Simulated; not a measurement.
# 2H-TiBr2 monolayer in a perpendicular field

Wanted: the out-of-plane response of the 2H-TiBr2 monolayer. A positive field points along +c.

Method: plane-wave DFT, PBE-D4, built-in PAW (set soft_1); PAW set soft_1, in the first sound run; inputs show where later runs differ.

Most raw output is cut from this account.

**1. Starting point**

The cell holds 3 atoms: 2 Br and 1 Ti. Cell: a = 3.614 Å, b = 3.614 Å, c = 38.152 Å, α = 90.0°, β = 90.0°, γ = 120.0°. Vacuum lies along c.

**2. Relaxation**

The starting cell is a guess, so the in-plane lattice and the atoms are relaxed first, with the slab cut off from its images along the normal.

The input, input.yaml:

```yaml
crystal:
  lattice:
    - [3.61416, 0.0, 0.0]
    - [-1.80708, 3.1299543733, 0.0]
    - [0.0, 0.0, 38.151647035]
  atoms:
    - { symbol: Br, position: [0.3333333333, 0.6666666667, 0.4534535556] }
    - { symbol: Ti, position: [0.0, 0.0, 0.5] }
    - { symbol: Br, position: [0.3333333333, 0.6666666667, 0.5465464444] }
  periodic: [true, true, false]
kpoints:
  mp_grid: { grid: [12, 12, 1] }
hamiltonian:
  xc: pbe
  dispersion: d4
  pseudopotentials: { kind: paw, paw: { folder: soft_1 } }
scf:
  occupations: { method: fermi_dirac, width: 0.05 }
  convergence: { dr2_threshold: 1.0e-09 }
relax:
  f_tol: 0.004
  max_steps: 90
  cell: {}
output:
  write_potential: true
  write_density: true
  volumetric_format: npy
```

On the command line:

```
dft run input.yaml --threads 4 --pin off --max-ram 6144MiB --backend cpu --events-out ev --progress --plain --runs-dir out
```

Elapsed: 37 s, on 4 threads of Arm Neoverse N1, shared host; peak memory 0.67 GiB.

The steps of the relaxation:

```csv
step,energy less that of the first step (eV),largest force component (eV/Å),volume (Å³)
1,0.0000,0.9704,431.58
2,-0.1530,0.8006,417.37
3,-0.2686,0.0583,399.33
4,-0.2776,0.0018,389.08
5,-0.2777,0.0009,389.76
6*,-0.2769,0.0004,389.76
```

Relaxation steps marked * repeat the geometry before them on a plane-wave basis chosen anew for their cell, so energy and pressure can jump there.

The run keeps the 12 symmetry operations that it works with, so distortions that break them were not tested.

```csv
cell as run,before,after,change
a (Å),3.614,3.435,-5.0 %
b (Å),3.614,3.435,-5.0 %
```

The atoms that moved most (Å, along periodic axes as changes of fractional coordinates times the final cell, across vacuum about the mean position):

```csv
atom,dx,dy,dz,length
Br3,0.000,0.000,-0.087,0.087
Br1,0.000,0.000,0.087,0.087
```

Final coordinates:

```cif
data_structure
_symmetry_space_group_name_H-M 'P 1'
_symmetry_Int_Tables_number 1
_cell_length_a 3.4346
_cell_length_b 3.4346
_cell_length_c 38.1516
_cell_angle_alpha 90.000
_cell_angle_beta 90.000
_cell_angle_gamma 120.000
_cell_volume 389.76
loop_
_atom_site_label
_atom_site_type_symbol
_atom_site_fract_x
_atom_site_fract_y
_atom_site_fract_z
_atom_site_occupancy
Br1 Br 0.33333 0.66667 0.45572 1
Ti2 Ti 0.00000 0.00000 0.50000 1
Br3 Br 0.33333 0.66667 0.54428 1
```

The lattice constant a goes from 3.614 to 3.435 Å.

**3. Single point, field 0**

A sawtooth potential applies the field, turning back in the middle of the vacuum. With the dipole correction the typed value is the field outside the slab. The induced dipole is small, so the SCF threshold is tight.

The cell differs from the one that the last finished run ended in (c 38.152 → 21.378 Å).

The input, input.yaml:

```yaml
crystal:
  lattice:
    - [3.4346217874, 0.0, 0.0]
    - [-1.7173108937, 2.9744697203, 0.0]
    - [0.0, 0.0, 21.3784733661]
  atoms:
    - { symbol: Br, position: [0.3333333333, 0.6666666667, 0.420984223] }
    - { symbol: Ti, position: [0.0, 0.0, 0.5] }
    - { symbol: Br, position: [0.3333333333, 0.6666666667, 0.579015777] }
kpoints:
  mp_grid: { grid: [18, 18, 1] }
  band_path:
    path: [[0, 0, 0], [0.5, 0, 0], [0.33333333, 0.33333333, 0], [0, 0, 0]]
    npoints: 16
hamiltonian:
  xc: pbe
  dispersion: d4
  pseudopotentials: { kind: paw, paw: { folder: soft_1 } }
scf:
  occupations: { method: fermi_dirac, width: 0.02585 }
  convergence: { dr2_threshold: 1.0e-10 }
efield:
  axis: 3
  dipole_correction: true
  ramp_position: 0.97
  ramp_width: 0.06
  amplitude: 0
output:
  dos: { projected: true, e_range: [-6, 5] }
  bader: true
  write_potential: true
  write_density: true
  volumetric_format: npy
  elf: true
```

Wall time 17 s (4 threads); peak memory 0.52 GiB; 65 s of CPU time.

This step gave:

```
dipole along the normal            : 2.54e-7 e·Å
gap along the path                 : 0.7996 eV
smallest direct gap along the path : 1.029 eV
ionisation energy, upper face      : 3.855 eV
electron affinity, upper face      : 3.056 eV
gap, the smaller of path and mesh  : 0.7996 eV
```

Running mean over a fixed 2.5 Å (it still follows the layers) of the planar mean; the ramp of the sawtooth is left out. Table of electron's electrostatic potential energy less the Fermi level by z:

```csv
z (Å),electron's electrostatic potential energy less the Fermi level (eV)
2.97,3.48
3.41,3.48
3.86,3.48
4.16,3.48
4.60,3.48
5.05,3.48
5.49,3.48
5.94,3.46
6.24,3.43
6.68,3.25
7.13,2.52
7.57,0.462
8.02,-2.23
8.46,-4.26
8.76,-5.26
9.20,-7.19
9.65,-8.94
10.10,-8.98
10.54,-7.89
10.84,-7.89
11.28,-8.98
11.73,-8.94
12.17,-7.19
12.62,-5.26
12.92,-4.26
13.36,-2.23
13.81,0.462
14.25,2.52
14.70,3.25
15.14,3.43
15.44,3.46
15.89,3.48
16.33,3.48
16.78,3.48
17.22,3.48
17.52,3.48
17.96,3.48
18.41,3.48
```

The density of states has structure finer than the step of the table below, so its rows give means over 0.2 eV, whole bins alone (the curve runs from -6 to 0.45 eV). Peaks (eV: height): -5.97: 9.71, -5.92: 8.88, -4.76: 9.99, -4.51: 6.49, -4.43: 11.9, -0.90: 5.38.

The density of states by energy, zero at the Fermi level of the run, which the smearing sets inside the gap; means over each step:

```
energy (eV)  density of states (states/eV a cell)
       -5.8                                  1.50
       -5.6                                  1.62
       -5.4                                  1.78
       -5.2                                  1.95
       -5.0                                  2.40
       -4.8                                  4.15
       -4.6                                  4.40
       -4.4                                  7.05
       -4.2                                  3.85
       -4.0                                  3.53
       -3.8                                  2.55
       -3.6                                 0.788
       -3.4                                 0.517
       -3.2                                     0
       -3.0                                     0
       -2.8                                     0
       -2.6                                     0
       -2.4                                     0
       -2.2                                     0
       -2.0                                     0
       -1.8                                     0
       -1.6                                     0
       -1.4                                     0
       -1.2                                  1.63
       -1.0                                  3.27
       -0.8                                  3.29
       -0.6                                  1.50
       -0.4                                 0.310
       -0.2                                     0
```

Projected DOS per atom over height of the atomic layer and energy from the Fermi level. Layers: Br Ti Br from below.

Ten even steps from '0' (0.00 states/eV) to '9' (3.12 states/eV), each cell a mean:
```
010
000
000
030
090
050
000
000
000
000
000
000
000
000
313
515
929
515
313
202
202
414
```
Columns: height of the atomic layer (Å) from 9 to 12.4; rows upwards: energy from the Fermi level (eV) from -5.96 to 0.43.

Electronic bands along the path, in eV, zero at the Fermi level of the run, which the smearing sets inside the gap:

| point | band 10 | band 11 | band 12 | band 13 | band 14 | band 15 | band 16 | band 17 |
| --- | --- | --- | --- | --- | --- | --- | --- | --- |
| Γ | -3.75 | -3.34 | -3.34 | -0.65 | 0.63 | 0.63 | 0.78 | 0.78 |
| halfway | -4.49 | -4.02 | -3.89 | -0.95 | 0.58 | 0.74 | 0.90 | 1.29 |
| M | -4.55 | -4.43 | -4.06 | -1.26 | 1.11 | 1.15 | 1.42 | 1.59 |
| halfway | -5.11 | -5.03 | -4.42 | -0.81 | 0.90 | 1.30 | 1.32 | 1.65 |
| K | -5.84 | -5.71 | -4.42 | -0.37 | 0.66 | 1.16 | 1.43 | 1.84 |
| halfway | -4.73 | -4.28 | -4.18 | -0.90 | 0.46 | 0.90 | 0.95 | 1.48 |
| Γ | -3.75 | -3.34 | -3.34 | -0.65 | 0.63 | 0.63 | 0.78 | 0.78 |

ELF in the ca plane at fractional y = 0.667, with atoms of Br within 0.2 Å of it. It is the smooth field of the valence electrons, not physical close to the nuclei.

Ten even steps from '0' (0.00) to '9' (0.90), each cell a mean:
```
00000000000000000123321121013322100000000000
00000000000000000001110121001110000000000000
00000000000000002456652111146664310000000000
00000000000000136899996211489999752000000000
00000000000001358996588412797589974100000000
00000000000001369981058513781049985200000000
00000000000001368983178513784169974200000000
00000000000000257999898412699899863100000000
00000000000000024688884111268887531000000000
```
Columns run along c (16.0 Å, from fractional 0.09 to 0.83 of the cell), rows up along a (3.4 Å). Atoms in or near the plane, at fractional coordinates: Br at (0.42, 0.33), Br at (0.58, 0.33).

Electrostatic potential energy in the ca plane at fractional y = 0.667, with atoms of Br within 0.2 Å of it. With pseudopotentials it is smooth inside the atoms' cores, unlike the true potential.

Values in eV, 5 rows by 16 columns, each cell a mean:
```
  4   4   4   4   4   4   3   1  -5  -5   1   3   4   4   4   4
  4   4   4   4   4   4   1  -4  -3  -3  -4   1   4   4   4   4
  4   4   4   4   4   3 -17 -43  -4  -4 -43 -17   3   4   4   4
  4   4   4   4   4   3 -23 -52  -6  -6 -52 -23   3   4   4   4
  4   4   4   4   4   4  -4 -16  -3  -3 -16  -4   4   4   4   4
```
Columns run along c (16.0 Å, from fractional 0.09 to 0.83 of the cell; values clipped at the 3rd and 97th percentile), rows up along a (3.4 Å). Atoms in or near the plane, at fractional coordinates: Br at (0.42, 0.33), Br at (0.58, 0.33).

Valence density in the ca plane at fractional y = 0.667, with atoms of Br within 0.2 Å of it. It is the smooth field of the valence electrons, not physical close to the nuclei.

Ten even steps from '0' (0.0 e/Å³) to '9' (1.1 e/Å³), each cell a mean:
```
00000000000000000011111232111110000000000000
00000000000000000001111232111110000000000000
00000000000000000112222222122221000000000000
00000000000000000247763211247763100000000000
00000000000000001499996212489897200000000000
00000000000000002692087312494079310000000000
00000000000000001596496312497488310000000000
00000000000000001379984211369985200000000000
00000000000000000124432222234432100000000000
```
Columns run along c (16.0 Å, from fractional 0.09 to 0.83 of the cell), rows up along a (3.4 Å). Atoms in or near the plane, at fractional coordinates: Br at (0.42, 0.33), Br at (0.58, 0.33).

The gap is 0.80 eV, with the valence edge 3.86 eV and the conduction edge 3.06 eV under the upper vacuum level.

**4. Atoms held, field 0.03 V/Å**

Edit input.yaml of step 3 so:

```diff
@@ -26,6 +26,4 @@
   ramp_width: 0.06
-  amplitude: 0
+  amplitude: 0.03
 output:
-  dos: { projected: true, e_range: [-6, 5] }
-  bader: true
   write_potential: true
@@ -33,2 +31 @@
   volumetric_format: npy
-  elf: true
```

Wall time 9.8 s (4 threads); peak memory 0.49 GiB.

The dipole is 0.00880 e·Å, and the gap 0.800 eV.

**5. Atoms held, field -0.03 V/Å**

Edit input.yaml of step 4 so:

```diff
@@ -26,3 +26,3 @@
   ramp_width: 0.06
-  amplitude: 0.03
+  amplitude: -0.03
 output:
```

The job ended after 9.9 s (4 threads; peak memory 0.49 GiB; 38 s of CPU time).

The dipole is -0.00880 e·Å, and the gap 0.800 eV.

**6. Atoms held, field 0.15 V/Å**

Edit input.yaml of step 5 so:

```diff
@@ -24,5 +24,5 @@
   dipole_correction: true
-  ramp_position: 0.97
-  ramp_width: 0.06
-  amplitude: -0.03
+  ramp_position: 0.9485
+  ramp_width: 0.1029
+  amplitude: 0.15
 output:
```

Elapsed: 10 s, on 4 threads; peak memory 0.49 GiB.

The dipole is 0.0440 e·Å, and the gap 0.799 eV.

**7. Single point, field 0.25 V/Å**

Edit input.yaml of step 6 so:

```diff
@@ -26,3 +26,3 @@
   ramp_width: 0.1029
-  amplitude: 0.15
+  amplitude: 0.25
 output:
```

Wall time 10 s (4 threads); peak memory 0.49 GiB.

The dipole is 0.0734 e·Å, and the gap 0.798 eV.

**8. Single point, field -0.25 V/Å**

Edit input.yaml of step 7 so:

```diff
@@ -26,4 +26,6 @@
   ramp_width: 0.1029
-  amplitude: 0.25
+  amplitude: -0.25
 output:
+  dos: { projected: true, e_range: [-6, 5] }
+  bader: true
   write_potential: true
@@ -31 +33,2 @@
   volumetric_format: npy
+  elf: true
```

Wall time 17 s (4 threads); peak memory 0.5 GiB.

The dipole is -0.0734 e·Å, and the gap 0.798 eV.

**9. Response, atoms held**

This step: plane-wave DFT, PBE-D4, built-in PAW (set soft_1); response to a field along the normal, atoms held; PAW set soft_1.

The dipoles give the slope, and the difference of two potentials shows where the field is screened.

This step gave:

| Property | Result |
| --- | --- |
| equivalent conductor thickness p/(ε₀AE) | 5.195 Å |
| distance between the outer atoms | 3.378 Å |

The dipole of the cell by applied field:

| applied field (V/Å) | dipole of the cell (e·Å) |
| --- | --- |
| -0.250 | -0.0734 |
| -0.030 | -0.00880 |
| 0.000 | 2.5e-7 |
| 0.030 | 0.00880 |
| 0.150 | 0.0440 |
| 0.250 | 0.0734 |

Local field over the applied field, running mean. From the potentials at -0.03 and 0.03 V/Å; running mean over 2.5 Å. Table of local field over applied field by z:

z (Å), local field over applied field and a bar from the least value:
```
      4.5      0.999 ##############################
      5.0      0.996 ##############################
      5.5      0.989 ##############################
      6.0      0.970 #############################
      6.5      0.921 ###########################
      7.0      0.819 ########################
      7.5      0.665 ###################
      8.0      0.490 #############
      8.5      0.317 #######
      9.0      0.188 ###
      9.5      0.123 
     10.0      0.111 
     10.5      0.109 
     11.0      0.110 
     11.5      0.111 
     12.0      0.133 #
     12.5      0.213 ###
     13.0      0.357 ########
     13.5      0.534 ##############
     14.0      0.705 ####################
     14.5      0.849 #########################
     15.0      0.938 ############################
     15.5      0.976 #############################
     16.0      0.992 ##############################
     16.5      0.997 ##############################
     17.0      0.999 ##############################
```

Electrons, planar mean, per unit field. Induced electron density against z:

z (Å), induced electron density (e/Å³ per V/Å) and a bar from the least value:
```
     4.01    0.00000 ###############
     4.31    0.00000 ###############
     4.75    0.00001 ###############
     5.05    0.00002 ###############
     5.49    0.00005 ###############
     5.79    0.00009 ###############
     6.24    0.00022 ################
     6.53    0.00040 #################
     6.83    0.00072 ##################
     7.27    0.00163 ######################
     7.57    0.00258 ##########################
     8.02    0.00365 ##############################
     8.31    0.00291 ###########################
     8.76    0.00118 ####################
     9.06    0.00104 ###################
     9.35    0.00050 #################
     9.80   -0.00120 ##########
    10.10   -0.00111 ##########
    10.54    0.00013 ################
    10.84   -0.00013 ##############
    11.28    0.00111 ####################
    11.58    0.00120 ####################
    12.03   -0.00050 #############
    12.32   -0.00104 ###########
    12.62   -0.00118 ##########
    13.06   -0.00291 ###
    13.36   -0.00365 
    13.81   -0.00258 ####
    14.10   -0.00163 ########
    14.55   -0.00072 ############
    14.85   -0.00040 #############
    15.14   -0.00022 ##############
    15.59   -0.00009 ###############
    15.89   -0.00005 ###############
    16.33   -0.00002 ###############
    16.63   -0.00001 ###############
    17.07    0.00000 ###############
    17.37    0.00000 ###############
```

The smaller of the gaps on the path and on the k-mesh, counted as 0 under 0.03 eV. The gap by applied field:

```csv
applied field (V/Å),gap (eV)
-0.250,0.798
-0.030,0.800
0.000,0.800
0.030,0.800
0.150,0.799
0.250,0.798
```

By hand: between -0.03 and 0.03 V/Å the dipole changes by 0.01760 e·Å, a slope of 0.2933 e·Å²/V. A perfect conductor of thickness t has p = ε₀AEt, so t = 180.95 × 0.2933 / 10.216 = 5.20 Å (e/ε₀ = 180.95 V·Å, A in Å²).

The induced dipole is that of a conductor 5.20 Å thick.

**10. Field on, atoms free, field 0.1 V/Å**

This step: plane-wave DFT, PBE-D4, built-in PAW (set soft_1); PAW set soft_1.

Now the atoms may follow the field. A weak field makes forces of meV/Å to tens of meV/Å, so the force tolerance is set well below the usual one.

input.yaml, the sections that differ from step 8:

```yaml
kpoints:
  mp_grid: { grid: [12, 12, 1] }
efield:
  axis: 3
  dipole_correction: true
  ramp_position: 0.9485
  ramp_width: 0.1029
  amplitude: 0.1
relax:
  f_tol: 0.001
  max_steps: 60
output:
  write_potential: true
  write_density: true
  volumetric_format: npy
# crystal, hamiltonian, scf: as in step 8
```

Wall time 7.8 s (4 threads); peak memory 0.44 GiB.

No atom moved by 0.005 Å in the relaxation.

This step gave:

```yaml
dipole_along_the_normal: 0.02955 e·Å
```

The relaxation took 3 steps and lowered the energy by 1.1e-5 eV; the largest force on the free atoms ends at 1.8e-5 eV/Å.

The dipole is 0.0296 e·Å, and the gap on the mesh 0.824 eV.

**11. Relaxing in the field, field -0.1 V/Å**

The opposite sign, again from the field-free geometry; the difference of the two cancels what relaxes without a field.

Edit input.yaml of step 10 so:

```diff
@@ -23,3 +23,3 @@
   ramp_width: 0.1029
-  amplitude: 0.1
+  amplitude: -0.1
 relax:
```

Elapsed: 7.6 s, on 4 threads; peak memory 0.43 GiB; 29 s of CPU time.

Hardly anything moved in the relaxation; the energy changed by under 0.2 meV an atom.

Numbers from this step:

```
dipole along the normal : -0.02955 e·Å
```

The relaxation took 3 steps and lowered the energy by 1.1e-5 eV; the largest force on the free atoms ends at 1.8e-5 eV/Å.

The dipole is -0.0296 e·Å, and the gap on the mesh 0.824 eV.

(Part 1 of 2 ends here.)

[Logs are printed without paths, hosts, clocks, repeated set-up lines and the standing remarks that a program may print on its own settings, such as how far it seeks lower states.]

[Hosts, paths, dates, database ids (printed as entryN), source tags and the programs' standing remarks are cut or masked in the printed files.]

[Maps of the electrostatic potential energy from the program leave out the sawtooth potential of an applied field or a dipole correction, so their vacuum need not be flat; planar profiles and work functions include it.]

[The density of states shown here was stored with 400 of the rows of the run's finer table, so its peaks can read low, often by over a quarter, or be missed, and its means over a window can be off by a tenth or more.]
